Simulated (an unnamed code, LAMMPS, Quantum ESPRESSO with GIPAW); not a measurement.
# P6Ca3O18: from melt to NMR spectrum

Aim: build a small model, relax it by DFT, and compute the NMR parameters of every atom, sorted by its surroundings. The system is a phosphate glass of 27 atoms, P6Ca3O18.

**1. A classical quench**

A disordered network takes many picoseconds of dynamics to form, which is cheap only with a classical potential.

3 P2O5 and 3 CaO are placed at random in a cube, melted at 2200 K and cooled at 20 K/ps under a pair potential with partial charges, then annealed from 600 K and put through a short minimisation. The parameters are a working set for making starting structures, not a validated force field for this composition.

Contents of glass.data:

```
glass

27 atoms
3 atom types

0 7.1920 xlo xhi
0 7.1920 ylo yhi
0 7.1920 zlo zhi

Masses

1 30.974 # P
2 40.078 # Ca
3 15.999 # O

Atoms # charge

1 1 3.0000 4.5447 3.3158 5.5710
2 1 3.0000 3.8355 6.2840 6.7048
3 1 3.0000 7.1660 3.2241 0.4595
4 1 3.0000 1.4488 2.4228 1.1138
5 1 3.0000 4.5745 4.4154 2.3523
6 1 3.0000 2.4980 4.4648 1.9373
7 2 1.2000 5.7145 0.8152 4.8971
8 2 1.2000 3.0501 3.4554 6.5454
9 2 1.2000 1.6657 1.5875 4.3536
10 3 -1.2000 0.3772 3.6915 5.0379
11 3 -1.2000 6.9879 2.5996 3.5825
12 3 -1.2000 1.0542 3.4214 2.6726
13 3 -1.2000 6.3827 5.9435 3.1440
14 3 -1.2000 4.7718 6.6274 1.8608
15 3 -1.2000 3.5133 0.6154 3.8798
16 3 -1.2000 1.1541 6.4066 1.4081
17 3 -1.2000 5.7909 5.4315 6.6432
18 3 -1.2000 1.5497 6.3416 3.2622
19 3 -1.2000 1.3302 0.4119 6.1505
20 3 -1.2000 3.3225 2.5927 0.9105
21 3 -1.2000 3.3441 2.9258 4.0659
22 3 -1.2000 1.3954 5.3827 6.5534
23 3 -1.2000 4.5548 5.2508 0.7729
24 3 -1.2000 7.0275 1.4726 0.9039
25 3 -1.2000 0.0722 2.0170 6.3364
26 3 -1.2000 4.9195 1.7463 6.7465
27 3 -1.2000 2.1211 5.1508 4.8020
```

Contents of in.glass:

```
units metal
atom_style charge
boundary p p p
read_data glass.data
pair_style hybrid/overlay coul/dsf 0.25 8.0 pedone 5.5
pair_coeff * * coul/dsf
pair_coeff 1 1 pedone 0 1 1 20 # P-P
pair_coeff 1 2 pedone 0 1 1 20 # P-Ca
pair_coeff 1 3 pedone 0.831326 2.585833 1.80079 1 # P-O
pair_coeff 2 2 pedone 0 1 1 20 # Ca-Ca
pair_coeff 2 3 pedone 0.030211 2.241334 2.923245 5 # Ca-O
pair_coeff 3 3 pedone 0.042395 1.379316 3.618701 22 # O-O
neigh_modify every 1 delay 0 check yes one 4000
minimize 1e-6 1e-6 300 3000
reset_timestep 0
timestep 0.001
velocity all create 2200 140 mom yes rot yes
thermo_style custom step temp pe press vol density
thermo 5000
fix 1 all nvt temp 2200 2200 0.1
run 20000
unfix 1
timestep 0.002
thermo 3958
dump 1 all custom 9500 quench.dump id type xs ys zs
dump_modify 1 sort id
fix 2 all nvt temp 2200 300 0.1
run 47500
unfix 2
undump 1
thermo 2500
fix 3 all npt temp 600 300 0.1 iso 1.0 1.0 1.0
run 15000
unfix 3
fix 4 all box/relax iso 0.0
minimize 1e-10 1e-8 2000 20000
write_dump all custom final.dump id type xs ys zs modify sort id
```

The run is started by

```bash
$ lmp -in in.glass -log none -nocite
```

Numbers of over 12 decimals in the logs are rounded to 6 here.

Output:

```text
LAMMPS
  orthogonal box = (0 0 0) to (7.192 7.192 7.192)
  27 atoms
   Step          Temp          E_pair         E_mol          TotEng         Press
         0   0             -235.85056      0             -235.85056      204583.71
        91   0             -520.11165      0             -520.11165      17607.702
Loop for 91 steps with 27 atoms
Minimization stats:
  Stopping criterion = energy tolerance
  Energy initial, next-to-last, final =
     -235.850561425488  -520.111307774095   -520.11165112205
   Step          Temp          PotEng         Press          Volume        Density
         0   2200          -520.11165      38836.761      372.00522      2.6517363
      5000   1635.2012     -518.70308      65676.331      372.00522      2.6517363
     10000   2693.7902     -518.94871      88678.659      372.00522      2.6517363
     15000   2003.5018     -521.18522      41238.606      372.00522      2.6517363
     20000   1934.5568     -519.57728      43709.988      372.00522      2.6517363
Loop for 20000 steps with 27 atoms
   Step          Temp          PotEng         Press          Volume        Density
     20000   1934.5568     -519.57728      43709.988      372.00522      2.6517363
     23748   1982.8939     -519.79129      87545.646      372.00522      2.6517363
     27706   2325.0457     -521.16925      34223.692      372.00522      2.6517363
     31664   2009.4948     -521.67427      47021.559      372.00522      2.6517363
     35622   1660.3694     -519.74419      45434.765      372.00522      2.6517363
     39580   1486.7638     -522.43956      10013.992      372.00522      2.6517363
     43538   1092.9484     -522.75351      3329.575       372.00522      2.6517363
     47496   1061.808      -522.49344      22365.552      372.00522      2.6517363
     51454   947.46452     -523.35521      48827.538      372.00522      2.6517363
     55412   663.01316     -524.28817      27720.953      372.00522      2.6517363
     59370   577.3593      -525.0128      -2456.3412      372.00522      2.6517363
     63328   516.81363     -525.37381      22911.225      372.00522      2.6517363
     67286   239.19457     -525.9664      -11497.279      372.00522      2.6517363
     67500   269.58721     -526.12069      31222.959      372.00522      2.6517363
Loop for 47500 steps with 27 atoms
   Step          Temp          PotEng         Press          Volume        Density
     67500   269.58721     -526.12069      31222.959      372.00522      2.6517363
     70000   610.29493     -524.57569      1835.9844      383.66837      2.5711261
     72500   518.33697     -525.07455     -31377.044      386.28001      2.5537427
     75000   508.54001     -525.11384     -3000.6663      377.4587       2.6134243
     77500   382.63496     -525.63104      5600.7728      377.09466      2.6159473
     80000   307.88942     -525.90208      38757.445      370.4358       2.6629709
     82500   305.78691     -526.01512      11576.254      371.50727      2.6552906
Loop for 15000 steps with 27 atoms
WARNING: Energy due to 1 extra global DOFs will be included in minimizer energies
   Step          Temp          PotEng         Press          Volume        Density
     82500   305.78691     -526.01512      11576.254      371.50727      2.6552906
     82524   305.78691     -526.32514      3190.2739      372.86982      2.6455875
Loop for 24 steps with 27 atoms
Minimization stats:
  Stopping criterion = energy tolerance
  Energy initial, next-to-last, final =
     -526.015119911723  -526.325142223924  -526.325142260054
```

**2. Relaxation by DFT**

NMR parameters follow bond lengths and angles closely, so the start is relaxed by DFT first. The cell keeps its cubic shape and may change its volume.

This step: DFT, PBEsol, plane-wave PAW, default files, scalar-relativistic, relaxation (unnamed code).

Contents of input.yaml:

```yaml
crystal:
  lattice:
    - [7.1975674966, 0.0, 0.0]
    - [0.0, 7.1975674966, 0.0]
    - [0.0, 0.0, 7.1975674966]
  atoms:
    - { symbol: P, position: [0.566851, 0.432855, 0.595086] }
    - { symbol: P, position: [0.647451, 0.858867, 0.105844] }
    - { symbol: P, position: [0.978709, 0.334305, 0.665901] }
    - { symbol: P, position: [0.002094, 0.359315, 0.094144] }
    - { symbol: P, position: [0.694765, 0.837731, 0.538608] }
    - { symbol: P, position: [0.114313, 0.734253, 0.606122] }
    - { symbol: Ca, position: [0.321144, 0.094162, 0.408912] }
    - { symbol: Ca, position: [0.46138, 0.344782, 0.083136] }
    - { symbol: Ca, position: [0.180566, 0.872768, 0.083264] }
    - { symbol: O, position: [0.067792, 0.52191, 0.602451] }
    - { symbol: O, position: [0.464463, 0.378146, 0.422554] }
    - { symbol: O, position: [0.142227, 0.216261, 0.159275] }
    - { symbol: O, position: [0.900848, 0.808051, 0.594144] }
    - { symbol: O, position: [0.588563, 0.994474, 0.618936] }
    - { symbol: O, position: [0.458504, 0.387358, 0.765145] }
    - { symbol: O, position: [0.213132, 0.795882, 0.431943] }
    - { symbol: O, position: [0.576128, 0.670681, 0.051694] }
    - { symbol: O, position: [0.21097, 0.778906, 0.783127] }
    - { symbol: O, position: [0.831753, 0.897188, 0.01608] }
    - { symbol: O, position: [0.084725, 0.549497, 0.110898] }
    - { symbol: O, position: [0.610029, 0.64395, 0.574774] }
    - { symbol: O, position: [0.81543, 0.338093, 0.183696] }
    - { symbol: O, position: [0.685498, 0.86038, 0.323888] }
    - { symbol: O, position: [0.983124, 0.337698, 0.878165] }
    - { symbol: O, position: [0.070512, 0.169936, 0.583189] }
    - { symbol: O, position: [0.770819, 0.359606, 0.614807] }
    - { symbol: O, position: [0.493392, 0.003312, 0.092836] }
  symmetry: { detect: false }
kpoints:
  mp_grid: { grid: [1, 1, 1] }
scf:
  occupations: { method: fermi_dirac, width: 0.05 }
hamiltonian:
  xc: pbesol
output:
  forces: true
  stress: true
relax:
  f_tol: 0.04
  max_steps: 100
  escape_saddle: false
  cell: { stress_tol: 0.6, fix: [shape] }
```

The run is started by

```bash
$ dft run input.yaml --threads 4 --pin off --max-ram 8192MiB --backend cpu --events-out ev --progress --plain --runs-dir out
```

Output:

```text
Engine: dft, x86_64-unknown-linux-gnu
Pseudopotentials: kind: paw
Pseudopotential: P, paw, valence charge 5, recommended cutoff 420 eV (normal), P.paw
Pseudopotential: Ca, paw, valence charge 10, recommended cutoff 420 eV (normal), Ca.paw
Pseudopotential: O, paw, valence charge 6, recommended cutoff 420 eV (normal), O.paw
Functional definition: PBEsol
  exchange = pbesol_x
  correlation = pbesol_c
Crystal: 27 atoms, lattice volume = 372.870 Å³
Basis set: ecut = 420 eV, 7153 PW (Γ), exchange–correlation on 100×100×100 points (8 copies of the dense FFT grid, shifted against one another)
Bands: 111, of which v1, the nominal top of the filled ones, is band 84 counted from 1 (83 counted from 0)
Symmetry: 1 space group operations
k-points: 1
Non-local potential: P, projectors of the file, l = 0: 2, l = 1: 2, l = 2: 2
Non-local potential: Ca, projectors of the file, l = 0: 3, l = 1: 2, l = 2: 2
Non-local potential: O, projectors of the file, l = 0: 2, l = 1: 2, l = 2: 1
PAW form: soft (Blöchl's): semilocal exchange-correlation on the pseudo side does not see the compensation charge
PAW frozen core: P, regenerated for the run's functional, and the local potential with it (the file was generated under x = pbe(κ = 0.804, μ = 0.219515), c = pbe(β = 0.066725))
PAW frozen core: Ca, regenerated for the run's functional, and the local potential with it (the file was generated under x = pbe(κ = 0.804, μ = 0.219515), c = pbe(β = 0.066725))
PAW frozen core: O, regenerated for the run's functional, and the local potential with it (the file was generated under x = pbe(κ = 0.804, μ = 0.219515), c = pbe(β = 0.066725))
PAW one-centre angular grid: P, 110 points (default); XC on 64 Gauss nodes
PAW one-centre angular grid: Ca, 110 points (default); XC on 64 Gauss nodes
PAW one-centre angular grid: O, 110 points (default); XC on 64 Gauss nodes
Initial density: superposition of atomic densities (neutral atoms: chi_scale 0, normalization atom), corrected by the library's trained network
Initial wavefunctions: pseudopotential atomic-orbital guess
Functional: x = pbesol(κ = 0.804, μ = 0.123457), c = pbesol(β = 0.046)
SCF iter   1: F=—  HF=-19934.824758 eV  |F-HF|=—  |Δ(HF+E_count)|=         —  Δρ=9.52e-3  dr2=2.47e-1  ethr=1.77e-3  ⟨swp⟩=10.0  Hψ=688  notcnv=0  defer=14
preconditioner: auto → Resta (q_TF=auto, 2.389 Å⁻¹)  ε∞=3.3  [insulator: Δε(μ)=3.977 eV  Ē_g=16.217 eV  σ=0.050 eV  W_gap=1.00  n_scr=80 (ndim 8)  ℏωp=24.5 eV  f_vac=0.139  D(μ)=0.00/eV (n_scr^D=0)  ε∞_Penn≈3.3]
SCF iter   2: F=—  HF=-19934.757454 eV  |F-HF|=—  |Δ(HF+E_count)|=   6.73e-2  Δρ=2.09e-3  dr2=1.65e-2  ethr=1.47e-4  ⟨swp⟩=3.0  Hψ=187  notcnv=0  defer=23
SCF iter   3: F=—  HF=-19934.755319 eV  |F-HF|=—  |Δ(HF+E_count)|=   2.13e-3  Δρ=1.13e-3  dr2=5.50e-3  ethr=9.80e-6  ⟨swp⟩=4.0  Hψ=222  notcnv=0  defer=23
SCF iter   4: F=—  HF=-19934.754797 eV  |F-HF|=—  |Δ(HF+E_count)|=   5.22e-4  Δρ=4.77e-4  dr2=9.49e-4  ethr=3.28e-6  ⟨swp⟩=2.0  Hψ=133  notcnv=0  defer=23
SCF iter   5: F=—  HF=-19934.754696 eV  |F-HF|=—  |Δ(HF+E_count)|=   1.01e-4  Δρ=1.63e-4  dr2=1.04e-4  ethr=5.65e-7  ⟨swp⟩=2.0  Hψ=143  notcnv=0  defer=23
SCF iter   6: F=—  HF=-19934.754714 eV  |F-HF|=—  |Δ(HF+E_count)|=   1.85e-5  Δρ=8.08e-5  dr2=2.16e-5  ethr=6.21e-8  ⟨swp⟩=3.0  Hψ=157  notcnv=0  defer=23
SCF iter   7: F=—  HF=-19934.754658 eV  |F-HF|=—  |Δ(HF+E_count)|=   5.63e-5  Δρ=3.19e-5  dr2=3.36e-6  ethr=1.29e-8  ⟨swp⟩=2.0  Hψ=170  notcnv=0  defer=23
SCF iter   8: F=—  HF=-19934.754660 eV  |F-HF|=—  |Δ(HF+E_count)|=   1.64e-6  Δρ=7.53e-6  dr2=2.29e-7  ethr=2.00e-9  ⟨swp⟩=3.0  Hψ=151  notcnv=0  defer=23
SCF iter   9: F=-19934.754660 eV  HF=-19934.754660 eV  |F-HF|=2.84e-9  |Δ(HF+E_count)|=   3.40e-7  Δρ=4.64e-6  dr2=6.62e-8  ethr=5.95e-11  ⟨swp⟩=6.0  Hψ=401  notcnv=0
SCF 1 converged in 9 iterations: F = -19934.754660 eV  dr2 = 6.62e-8
[...]
SCF converged after 4 iterations
Free energy (F): -19937.768391 eV
Harris-Foulkes:  -19937.768391 eV  (|F-HF|=2.73e-10)
Internal energy: -19937.768391 eV  (E = F + TS)
E sigma→0 (E₀):  -19937.768391 eV
Fermi energy:    5.988387 eV
--- Per-component energies (eV) ---
  E_band       = -1068.593961
  E_kinetic    = 4493.562127
  E_local      = -11465.417138  (includes V_loc(G=0)·N_el)
  E_nonlocal   = 1248.516219
  E_hartree    = 4062.908144
  E_xc         = -2099.294389
  E_vxc        = -2575.983862  (∫ρ·V_xc dr)
  E_paw        = -8586.967138  (= ΣΔE_a)
  E_vpaw       = -895.134779  (= ΣTr[D̂ρ^β])
  E_aug_tail   = 0.045040  (compensation charges beyond the density's cutoff)
  E_ewald      = -7592.389399
  E_core_change = 1.268142  (= ΣΔE_core)
  E_smearing   = -0.000000  (= −TS)
  E_closure    = 0.000000  (closes the sum)
  Σ components = -19937.768391   (vs F -19937.768391, Δ=0.00e0)
--- Forces (eV/Å), atoms counted from 1 ---
  atom   1  P     -0.01258199     0.00029465     0.00673721
  atom   2  P     -0.01424305     0.01748258     0.00274444
  atom   3  P      0.03407564    -0.00501084    -0.00289670
  atom   4  P      0.00964610     0.01136649    -0.01298329
  atom   5  P      0.01558508     0.00666341    -0.00771036
  atom   6  P      0.02024545    -0.00853171     0.01346745
  atom   7  Ca    -0.00835893    -0.00158641    -0.00628537
  atom   8  Ca    -0.00949793     0.00646042    -0.00730783
  atom   9  Ca     0.00023247    -0.00366756    -0.00049466
  atom  10  O     -0.00457895     0.01558071    -0.00526847
  atom  11  O      0.00089262     0.00213722    -0.00592520
  atom  12  O     -0.00774469     0.00600336     0.00490404
  atom  13  O     -0.01852758     0.00188058    -0.00143694
  atom  14  O     -0.00247542    -0.00285927     0.00411090
[...]
atom  23  O      0.01139579    -0.00520145     0.00681445
  atom  24  O     -0.01004275    -0.00866640     0.00141961
  atom  25  O     -0.01054637    -0.00089544    -0.00206677
  atom  26  O     -0.00430303     0.01107492     0.00320536
  atom  27  O      0.00063110     0.00603808    -0.00009206
  max |Σ_I F_I| component: 6.58e-5 eV/Å
--- Stress (GPa, compression-positive) ---
       -0.452693       1.820858      -0.731994
        1.820856      -0.535235       1.493443
       -0.731992       1.493442       0.844626
  P = ⅓ Tr σ = -0.0478 GPa (-0.478 kbar)
--- Relaxed structure (24 steps of the walk, 21 accepted, 1 SCFs on fresh bases) ---
  F+E_penalty+E_count = -19937.76839131 eV   max|allowed force component| = 3.407e-2 eV/Å   (the final SCF, on the basis selected at the relaxed cell)
  cell:  # Å, volume = 370.2955 Å³
    - [7.180965, 0, 0]
    - [0, 7.180965, 0]
    - [0, 0, 7.180965]
  atoms:
    - { symbol: P, position: [0.572622, 0.412326, 0.648811] }
    - { symbol: P, position: [0.633437, 0.879258, 0.129166] }
    - { symbol: P, position: [0.985385, 0.353921, 0.647324] }
    - { symbol: P, position: [0.059251, 0.341082, 0.075676] }
    - { symbol: P, position: [0.663212, 0.809467, 0.539958] }
    - { symbol: P, position: [0.064062, 0.755284, 0.564845] }
    - { symbol: Ca, position: [0.321609, 0.101679, 0.390537] }
    - { symbol: Ca, position: [0.547890, 0.447426, 0.129095] }
    - { symbol: Ca, position: [0.137627, 0.808251, 0.047641] }
    - { symbol: O, position: [-0.00681129, 0.544293, 0.533485] }
    - { symbol: O, position: [0.485635, 0.375753, 0.461830] }
    - { symbol: O, position: [0.140967, 0.146807, 0.103326] }
    - { symbol: O, position: [0.868614, 0.865637, 0.593983] }
    - { symbol: O, position: [0.530455, 0.958941, 0.585602] }
    - { symbol: O, position: [0.475033, 0.365671, 0.824233] }
    - { symbol: O, position: [0.149016, 0.822111, 0.386443] }
    - { symbol: O, position: [0.477766, 0.758845, 0.049213] }
    - { symbol: O, position: [0.171636, 0.766914, 0.739890] }
    - { symbol: O, position: [0.820425, 0.864189, 0.038952] }
    - { symbol: O, position: [0.197011, 0.489771, 0.140488] }
    - { symbol: O, position: [0.633462, 0.627708, 0.660240] }
    - { symbol: O, position: [0.857837, 0.369250, 0.125000] }
    - { symbol: O, position: [0.666014, 0.743611, 0.333212] }
    - { symbol: O, position: [1.059011, 0.391791, 0.843229] }
    - { symbol: O, position: [0.083392, 0.204226, 0.547600] }
    - { symbol: O, position: [0.772045, 0.307906, 0.653850] }
    - { symbol: O, position: [0.568579, 0.068246, 0.194990] }
```

It took 19 s on 4 threads of Intel Xeon 6975P-C (Granite Rapids), shared host; peak memory 0.51 GiB.

Relaxation path (22 of 25):

| step | energy less that of the first step (eV) | largest force component (eV/Å) | pressure (GPa) | volume (Å³) |
| --- | --- | --- | --- | --- |
| 1 | 0.0000 | 2.9269 | 0.74 | 372.87 |
| 2 | -1.2719 | 2.4954 | 1.23 | 365.62 |
| 3 | -1.7150 | 1.5280 | 0.72 | 366.89 |
| 4 | -2.1424 | 0.7701 | 0.12 | 371.29 |
| 6 | -2.6325 | 0.4200 | 0.21 | 376.05 |
| 7 | -2.6045 | 0.7633 | -1.43 | 378.41 |
| 8 | -2.6928 | 0.3294 | 0.23 | 374.78 |
| 9 | -2.7297 | 0.2355 | -0.48 | 375.50 |
| 10 | -2.7949 | 0.2338 | -0.18 | 372.78 |
| 11 | -2.8272 | 0.3863 | -0.19 | 369.89 |
| 12 | -2.8984 | 0.4417 | -0.06 | 368.95 |
| 14 | -2.9461 | 0.3882 | 0.19 | 368.83 |
| 15 | -2.9800 | 0.2939 | -0.30 | 370.50 |
| 16 | -3.0004 | 0.1688 | -0.05 | 368.53 |
| 17 | -3.0043 | 0.1292 | 0.00 | 369.30 |
| 18 | -3.0101 | 0.0892 | 0.12 | 369.70 |
| 19 | -2.9965 | 0.3813 | -0.66 | 371.42 |
| 20 | -3.0163 | 0.0657 | 0.00 | 370.09 |
| 22 | -3.0173 | 0.1558 | 0.05 | 369.80 |
| 23 | -3.0184 | 0.1078 | 0.11 | 370.28 |
| 24 | -3.0197 | 0.0339 | -0.01 | 370.30 |
| 25* | -3.0137 | 0.0341 | -0.05 | 370.30 |

Relaxation steps marked * repeat the geometry before them on a plane-wave basis chosen anew for their cell, so energy and pressure can jump there. Other such steps can lie between the rows shown. Relaxation steps 7, 19, 22 were tried and not accepted.

| cell as run | before | after | change |
| --- | --- | --- | --- |
| a (Å) | 7.198 | 7.181 | -0.2 % |
| b (Å) | 7.198 | 7.181 | -0.2 % |
| c (Å) | 7.198 | 7.181 | -0.2 % |
| volume (Å³/atom) | 13.81 | 13.71 | -0.7 % |

The atoms that moved most (Å, as changes of fractional coordinates times the final cell):

| atom | dx | dy | dz | length |
| --- | --- | --- | --- | --- |
| O27 | 0.540 | 0.466 | 0.734 | 1.023 |
| Ca8 | 0.621 | 0.737 | 0.330 | 1.019 |
| O17 | -0.706 | 0.633 | -0.018 | 0.949 |
| O20 | 0.806 | -0.429 | 0.212 | 0.938 |
| O23 | -0.140 | -0.839 | 0.067 | 0.853 |
| O10 | -0.536 | 0.161 | -0.495 | 0.747 |
| O24 | 0.545 | 0.388 | -0.251 | 0.715 |
| O21 | 0.168 | -0.117 | 0.614 | 0.647 |

Final coordinates:

```
P Ca O
1.0
     7.18096    0.00000    0.00000
     0.00000    7.18096    0.00000
     0.00000    0.00000    7.18096
P Ca O
6 3 18
Direct
  0.57262 0.41233 0.64881
  0.63344 0.87926 0.12917
  0.98539 0.35392 0.64732
  0.05925 0.34108 0.07568
  0.66321 0.80947 0.53996
  0.06406 0.75528 0.56485
  0.32161 0.10168 0.39054
  0.54789 0.44743 0.12910
  0.13763 0.80825 0.04764
  0.99319 0.54429 0.53348
  0.48563 0.37575 0.46183
  0.14097 0.14681 0.10333
  0.86861 0.86564 0.59398
  0.53045 0.95894 0.58560
  0.47503 0.36567 0.82423
  0.14902 0.82211 0.38644
  0.47777 0.75885 0.04921
  0.17164 0.76691 0.73989
  0.82043 0.86419 0.03895
  0.19701 0.48977 0.14049
  0.63346 0.62771 0.66024
  0.85784 0.36925 0.12500
  0.66601 0.74361 0.33321
  0.05901 0.39179 0.84323
  0.08339 0.20423 0.54760
  0.77205 0.30791 0.65385
  0.56858 0.06825 0.19499
```

(Continued in part 2 of 3.)

[Banner, clock, file and message-heading lines were taken out of the pw.x and gipaw.x logs.]

[Logs are printed without paths, hosts, clocks, repeated set-up lines and the standing remarks that a program may print on its own settings, such as how far it seeks lower states.]

[Hosts, paths, dates, database ids (printed as entryN), source tags and the programs' standing remarks are cut or masked in the printed files.]

[Where a shifted k mesh is named, it is that of the shielding runs; field gradients and relaxations by the unnamed code can have run on the unshifted mesh.]

[This study's Quantum ESPRESSO runs used a patched development version (8.0dev).]
